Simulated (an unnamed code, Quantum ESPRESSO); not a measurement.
# Gate doping of F-SiSi-F chair, 1 layer, part 2 of 6

Aim: where the induced charge goes and how the bands change when F-SiSi-F chair, 1 layer is doped by a gate.

Quantum ESPRESSO 7.5; plane-wave DFT, PBE, GBRV ultrasoft pseudopotentials; geometry by the unnamed code with PAW datasets.

So far: The structure; Relaxation with the unnamed code.

### 3. Ground state: neutral sheet, no gate

The neutral sheet is the reference for densities and bands.

Level of this step: plane-wave DFT, PBE, GBRV ultrasoft pseudopotentials (Quantum ESPRESSO 7.5).

Input file g0.in:

```
&control
  prefix = 'g0'
  outdir = './out'
  pseudo_dir = './pseudo'
  calculation = 'scf'
  tprnfor = .true.
  tefield = .true.
  dipfield = .true.
/
&system
  ibrav = 0
  nat = 4
  ntyp = 2
  ecutwfc = 40
  ecutrho = 200
  occupations = 'smearing'
  smearing = 'fd'
  degauss = 0.004
  edir = 3
  emaxpos = 0.210222
  eopreg = 0.01
  eamp = 0.0
  nbnd = 17
/
&electrons
  conv_thr = 1e-07
  mixing_beta = 0.4
  electron_maxstep = 120
  mixing_mode = 'local-TF'
/
ATOMIC_SPECIES
  F   18.9984  f_pbe_v1.4.uspp.F.UPF
  Si  28.0850  si_pbe_v1.uspp.F.UPF
CELL_PARAMETERS angstrom
  3.96635356955569 0.00000000000000 0.00000000000000
  -1.98317678477785 3.43496295162632 -0.00000000000000
  0.00000000000000 -0.00000000000000 26.10000000000000
ATOMIC_POSITIONS crystal
  F   0.666666666667 0.333333333333 0.424219037566
  Si  0.666666666667 0.333333333333 0.486577139182
  Si  0.333333333333 0.666666666667 0.513422877535
  F   0.333333333333 0.666666666667 0.575780945716
K_POINTS automatic
  12 12 1 0 0 0
```

Command:

```sh
$ OMP_NUM_THREADS=1 mpirun -n 4 pw.x -nk 4 -in g0.in > g0.out
```

The log of the run:

```text
Program PWSCF v.7.5 starts
[citation notice left out]

     Parallel version (MPI & OpenMP), running on       4 processor cores
     Number of MPI processes:                 4
     Threads/MPI process:                     1

     MPI processes distributed on     1 nodes
[...]
Current dimensions of program PWSCF are:
     Max number of different atomic species (ntypx) = 10
     Max number of k-points (npk) =  40000
     Max angular momentum in pseudopotentials (lmaxx) =  4
     Presently no symmetry can be used with electric field

     K-points division:     npool     =       4
     Subspace diagonalization in iterative solution of the eigenvalue problem:
     a serial algorithm will be used

     G-vector sticks info
     --------------------
     sticks:   dense  smooth     PW     G-vecs:    dense   smooth      PW
     Sum         769     613    199               114499    81739   15047

     Using Slab Decomposition

     bravais-lattice index     =            0
     lattice parameter (alat)  =       7.4953  a.u.
     unit-cell volume          =    2399.6649 (a.u.)^3
     number of atoms/cell      =            4
     number of atomic types    =            2
     number of electrons       =        22.00
     number of Kohn-Sham states=           17
     kinetic-energy cutoff     =      40.0000  Ry
     charge density cutoff     =     200.0000  Ry
     scf convergence threshold =      1.0E-07
     mixing beta               =       0.4000
     number of iterations used =            8  local-TF  mixing
     Exchange-correlation= SLA  PW   PBE  PBE
                           (   1   4   3   4   0   0   0)

     celldm(1)=   7.495322  celldm(2)=   0.000000  celldm(3)=   0.000000
     celldm(4)=   0.000000  celldm(5)=   0.000000  celldm(6)=   0.000000

     crystal axes: (cart. coord. in units of alat)
               a(1) = (   1.000000   0.000000   0.000000 )
               a(2) = (  -0.500000   0.866025  -0.000000 )
               a(3) = (   0.000000  -0.000000   6.580351 )

     reciprocal axes: (cart. coord. in units 2 pi/alat)
               b(1) = (  1.000000  0.577350  0.000000 )
               b(2) = ( -0.000000  1.154701  0.000000 )
               b(3) = ( -0.000000  0.000000  0.151968 )

     PseudoPot. # 1 for F  read from file:
     ./pseudo/f_pbe_v1.4.uspp.F.UPF
     Pseudo is Ultrasoft, Zval =  7.0
     Generated by new atomic code, or converted to UPF format
     Using radial grid of  799 points,  4 beta functions with:
                l(1) =   0
                l(2) =   0
                l(3) =   1
                l(4) =   1
     Q(r) pseudized with  8 coefficients,  rinner =    0.950   0.950   0.950

     PseudoPot. # 2 for Si read from file:
     ./pseudo/si_pbe_v1.uspp.F.UPF
     Pseudo is Ultrasoft + core correction, Zval =  4.0
     Generated by new atomic code, or converted to UPF format
     Using radial grid of  899 points,  6 beta functions with:
                l(1) =   0
                l(2) =   0
                l(3) =   1
                l(4) =   1
                l(5) =   2
                l(6) =   2
     Q(r) pseudized with  8 coefficients,  rinner =    0.900   0.900   0.900
                                                       0.900   0.900

     atomic species   valence    mass     pseudopotential
     F                 7.00    18.99840     F ( 1.00)
     Si                4.00    28.08500     Si( 1.00)

     No symmetry found

   Cartesian axes

     site n.     atom                  positions (alat units)
         1        F      tau(   1) = (   0.5000000   0.2886751   2.7915103  )
         2        Si     tau(   2) = (   0.5000000   0.2886751   3.2018485  )
         3        Si     tau(   3) = (  -0.0000000   0.5773503   3.3785029  )
         4        F      tau(   4) = (  -0.0000000   0.5773503   3.7888409  )

     number of k points=    74  Fermi-Dirac smearing, width (Ry)=  0.0040
                       cart. coord. in units 2pi/alat
        k(    1) = (   0.0000000   0.0000000   0.0000000), wk =   0.0138889
        k(    2) = (   0.0000000   0.0962250   0.0000000), wk =   0.0277778
        k(    3) = (   0.0000000   0.1924501   0.0000000), wk =   0.0277778
        k(    4) = (   0.0000000   0.2886751   0.0000000), wk =   0.0277778
        k(    5) = (   0.0000000   0.3849002   0.0000000), wk =   0.0277778
        k(    6) = (   0.0000000   0.4811252   0.0000000), wk =   0.0277778
        k(    7) = (   0.0000000  -0.5773503   0.0000000), wk =   0.0138889
        k(    8) = (   0.0833333   0.0481125   0.0000000), wk =   0.0277778
        k(    9) = (   0.0833333   0.1443376   0.0000000), wk =   0.0277778
        k(   10) = (   0.0833333   0.2405626   0.0000000), wk =   0.0277778
[...]
k(   74) = (  -0.5000000  -0.8660254   0.0000000), wk =   0.0138889

     Dense  grid:   114499 G-vectors     FFT dimensions: (  36,  36, 225)

     Smooth grid:    81739 G-vectors     FFT dimensions: (  32,  32, 200)

     Initial potential from superposition of free atoms

     starting charge      21.9987, renormalised to      22.0000

     negative rho (up, down):  1.127E-03 0.000E+00

     Adding external electric field

     Computed dipole along edir(3) :
        Dipole                0.0000 Ry au,          0.0000 Debye
        Dipole field          0.0000 Ry au,

        Potential amp.       -0.0000 Ry
        Total length         48.8286 bohr

     Starting wfcs are   16 randomized atomic wfcs +    1 random wfcs

     Self-consistent Calculation

     iteration #  1     ecut=    40.00 Ry     beta= 0.40
     Davidson diagonalization with overlap
     ethr =  1.00E-02,  avg # of iterations =  6.6

     negative rho (up, down):  2.011E-04 0.000E+00

     Adding external electric field

     Computed dipole along edir(3) :
        Dipole               -0.0453 Ry au,         -0.1150 Debye
        Dipole field         -0.0002 Ry au,

        Potential amp.        0.0231 Ry
        Total length         48.8286 bohr

     total energy              =    -116.61430338 Ry
     estimated scf accuracy    <       0.35192121 Ry

     iteration #  2     ecut=    40.00 Ry     beta= 0.40
[...]
negative rho (up, down):  4.217E-05 0.000E+00

[...]
Dipole               -0.0906 Ry au,         -0.2302 Debye
[...]
total energy              =    -116.59332187 Ry
     estimated scf accuracy    <       0.11262953 Ry

     iteration #  3     ecut=    40.00 Ry     beta= 0.40
[...]
negative rho (up, down):  8.023E-05 0.000E+00

[...]
Dipole               -0.0895 Ry au,         -0.2274 Debye
[...]
total energy              =    -116.60604344 Ry
     estimated scf accuracy    <       0.01223903 Ry

     iteration #  4     ecut=    40.00 Ry     beta= 0.40
[...]
negative rho (up, down):  1.470E-04 0.000E+00

[...]
Dipole               -0.0875 Ry au,         -0.2223 Debye
[...]
total energy              =    -116.60646249 Ry
     estimated scf accuracy    <       0.00125624 Ry

     iteration #  5     ecut=    40.00 Ry     beta= 0.40
[...]
negative rho (up, down):  5.316E-04 0.000E+00

[...]
Dipole               -0.0672 Ry au,         -0.1708 Debye
[...]
total energy              =    -116.60662864 Ry
     estimated scf accuracy    <       0.00024886 Ry

     iteration #  6     ecut=    40.00 Ry     beta= 0.40
[...]
negative rho (up, down):  5.753E-04 0.000E+00

[...]
Dipole               -0.0546 Ry au,         -0.1389 Debye
[...]
total energy              =    -116.60664621 Ry
     estimated scf accuracy    <       0.00006650 Ry

     iteration #  7     ecut=    40.00 Ry     beta= 0.40
[...]
negative rho (up, down):  6.774E-04 0.000E+00

[...]
Dipole               -0.0290 Ry au,         -0.0736 Debye
[...]
total energy              =    -116.60665101 Ry
     estimated scf accuracy    <       0.00004707 Ry

     iteration #  8     ecut=    40.00 Ry     beta= 0.40
[...]
negative rho (up, down):  8.351E-04 0.000E+00

[...]
Dipole               -0.0109 Ry au,         -0.0278 Debye
[...]
total energy              =    -116.60665228 Ry
     estimated scf accuracy    <       0.00001497 Ry

     iteration #  9     ecut=    40.00 Ry     beta= 0.40
[...]
negative rho (up, down):  8.780E-04 0.000E+00

[...]
Dipole               -0.0084 Ry au,         -0.0213 Debye
[...]
total energy              =    -116.60665090 Ry
     estimated scf accuracy    <       0.00001313 Ry

     iteration # 10     ecut=    40.00 Ry     beta= 0.40
[...]
negative rho (up, down):  1.149E-03 0.000E+00

[...]
Dipole               -0.0034 Ry au,         -0.0086 Debye
[...]
total energy              =    -116.60664723 Ry
     estimated scf accuracy    <       0.00000585 Ry

     iteration # 11     ecut=    40.00 Ry     beta= 0.40
[...]
negative rho (up, down):  1.216E-03 0.000E+00

[...]
Dipole               -0.0009 Ry au,         -0.0023 Debye
[...]
total energy              =    -116.60664775 Ry
     estimated scf accuracy    <       0.00000316 Ry

     iteration # 12     ecut=    40.00 Ry     beta= 0.40
[...]
negative rho (up, down):  1.301E-03 0.000E+00

[...]
Dipole               -0.0001 Ry au,         -0.0002 Debye
[...]
total energy              =    -116.60664830 Ry
     estimated scf accuracy    <       0.00000051 Ry

     iteration # 13     ecut=    40.00 Ry     beta= 0.40
[...]
negative rho (up, down):  1.305E-03 0.000E+00

[...]
Dipole               -0.0003 Ry au,         -0.0008 Debye
[...]
End of self-consistent calculation

          k = 0.0000 0.0000 0.0000 ( 10257 PWs)   bands (ev):

   -28.9527 -28.9284 -14.7270 -11.6999 -10.2395  -9.6643  -9.6643  -9.5145
    -9.5145  -4.5310  -4.5310  -3.8449  -0.8720  -0.8187  -0.8187   0.9909
     1.5898

          k = 0.0000 0.0962 0.0000 ( 10297 PWs)   bands (ev):

   -28.9512 -28.9276 -14.6662 -11.7059 -10.2572  -9.7115  -9.6790  -9.5167
    -9.5014  -5.1114  -4.6511  -3.5588  -0.9833  -0.5418  -0.4126   1.0935
     1.6735

          k = 0.0000 0.1925 0.0000 ( 10307 PWs)   bands (ev):

   -28.9468 -28.9255 -14.4871 -11.7300 -10.3064  -9.8398  -9.7174  -9.5239
    -9.4665  -6.0612  -4.9227  -3.2038  -1.3111   0.1939   0.6267   1.3873
     1.9253

          k = 0.0000 0.2887 0.0000 ( 10305 PWs)   bands (ev):

   -28.9408 -28.9229 -14.2001 -11.7921 -10.3784 -10.0209  -9.7679  -9.5357
    -9.4108  -6.9796  -5.2112  -2.8844  -1.5635   1.2309   1.7863   1.9058
     2.3444

          k = 0.0000 0.3849 0.0000 ( 10281 PWs)   bands (ev):

   -28.9343 -28.9206 -13.8295 -11.9265 -10.4680 -10.2028  -9.8169  -9.5490
    -9.3327  -7.7275  -5.4427  -2.7451  -1.4737   1.5180   2.4209   2.4724
     2.8937

          k = 0.0000 0.4811 0.0000 ( 10241 PWs)   bands (ev):

   -28.9290 -28.9194 -13.4364 -12.1483 -10.5614 -10.3179  -9.8521  -9.5592
    -9.2386  -8.2316  -5.5878  -2.7861  -1.0248   0.6755   3.2336   3.3939
     3.6407

[...]
the Fermi energy is    -4.1620 ev

!    total energy              =    -116.60664830 Ry
     estimated scf accuracy    <       0.00000008 Ry
     smearing contrib. (-TS)   =      -0.00000258 Ry
     internal energy E=F+TS    =    -116.60664572 Ry

     The total energy is F=E-TS. E is the sum of the following terms:
     one-electron contribution =    -702.54777369 Ry
     hartree contribution      =     356.00894388 Ry
     xc contribution           =     -27.33025386 Ry
     ewald contribution        =     257.26243795 Ry
     electric field correction =       0.00000000 Ry

     convergence has been achieved in  13 iterations

     negative rho (up, down):  1.305E-03 0.000E+00

     Forces acting on atoms (cartesian axes, Ry/au):

     atom    1 type  1   force =    -0.00000011    0.00000019   -0.00488440
     atom    2 type  2   force =     0.00000013    0.00000003    0.00530187
     atom    3 type  2   force =     0.00000013   -0.00000002   -0.00531215
     atom    4 type  1   force =    -0.00000015   -0.00000019    0.00489467

     Total force =     0.010205     Total SCF correction =     0.000488

[...]
=------------------------------------------------------------------------------=
   JOB DONE.
=------------------------------------------------------------------------------=
[key lines of the parts left out:]
Dipole field         -0.0000 Ry au,
```

Read from the output:

- free energy: -1586.5143 eV
- Fermi energy: -4.162 eV
- dipole along the normal: -1.67e-4 e·Å
- valence top, on the run's zero: -4.531 eV
- conduction bottom, on the run's zero: -3.845 eV
- gap by band count: 0.6861 eV

The run needed 13 iterations to bring the estimated error under 1e-07 Ry.

### 4. Density by pp.x

The density shows how far the electrons spill into the vacuum.

Input file g0.rho.in:

```
&inputpp
  prefix = 'g0'
  outdir = './out'
  filplot = 'g0.rho.dat'
  plot_num = 0
/
```

Command:

```sh
$ OMP_NUM_THREADS=1 mpirun -n 4 pp.x -in g0.rho.in > g0.rho.out
```

The log of the run:

```text
[banner, memory and clock lines left out]
Program POST-PROC v.7.5 starts

          URL

     ./out/g0.save/

     IMPORTANT: XC functional enforced from input :
     Exchange-correlation= PBE
                           (   1   4   3   4   0   0   0)
     Any further DFT definition will be discarded
     Please, verify this is what you really want

     negative rho (up, down):  1.305E-03 0.000E+00

     Adding external electric field

     Computed dipole along edir(3) :
        Dipole               -0.0003 Ry au,         -0.0008 Debye
        Dipole field         -0.0000 Ry au,

        Potential amp.        0.0002 Ry
        Total length         48.8286 bohr

     Calling punch_plot, plot_num =   0
     Writing data to file  g0.rho.dat
     Message from routine chdens:
     namelist plot not found or invalid, exiting
```

This step gave:

```
electrons by integration : 22.00 e
```

Mean over planes. Valence density, planar mean against z:

z (Å), valence density, planar mean (e/Å³) and a bar:
```
      8.5      0.000 
      9.0      0.000 
      9.5      0.002 
     10.0      0.015 #
     10.5      0.140 ######
     11.0      0.644 ##############################
     11.5      0.298 ##############
     12.0      0.134 ######
     12.5      0.206 #########
     13.0      0.299 ##############
     13.5      0.242 ###########
     14.0      0.136 ######
     14.5      0.225 ##########
     15.0      0.652 ##############################
     15.5      0.216 ##########
     16.0      0.023 #
     16.5      0.003 
     17.0      0.000 
     17.5      0.000
```

Valence density in the ca plane at fractional y = 0.333, with atoms of F and Si within 0.2 Å of it. It is the smooth field of the valence electrons, not physical close to the nuclei.

Ten steps, logarithmic in the rise over the least value, from '0' (0 e/Å³) to '9' (11 e/Å³), each cell a mean:
```
00000000000000000011221223321000000000000000
00000000000000000025653223321000000000000000
00000000000000000148985333221000000000000000
00000000000000000158985344221000000000000000
00000000000000000136764323321000000000000000
00000000000000000012322233321000000000000000
00000000000000000000001122221100000000000000
00000000000000000000000112221111100000000000
00000000000000000000000112221111100000000000
00000000000000000000000122221100000000000000
```
Columns run along c (16.0 Å, from fractional 0.15 to 0.76 of the cell), rows up along a (4.0 Å). Atoms in or near the plane, at fractional coordinates: F at (0.42, 0.67), Si at (0.49, 0.67).

### 5. Electrostatic potential

The neutral sheet's potential is written as the reference.

Input file g0.pot.in:

```
&inputpp
  prefix = 'g0'
  outdir = './out'
  filplot = 'g0.pot.dat'
  plot_num = 11
/
```

Command:

```sh
$ OMP_NUM_THREADS=1 mpirun -n 4 pp.x -in g0.pot.in > g0.pot.out
```

[end of part 2 of 6]

[Logs are printed without paths, hosts, clocks, repeated set-up lines and the standing remarks that a program may print on its own settings, such as how far it seeks lower states.]

[Hosts, paths, dates, database ids (printed as entryN), source tags and the programs' standing remarks are cut or masked in the printed files.]

[Maps of the electrostatic potential energy from the unnamed code leave out the sawtooth potential of an applied field or a dipole correction, so their vacuum need not be flat; planar profiles and work functions include it.]
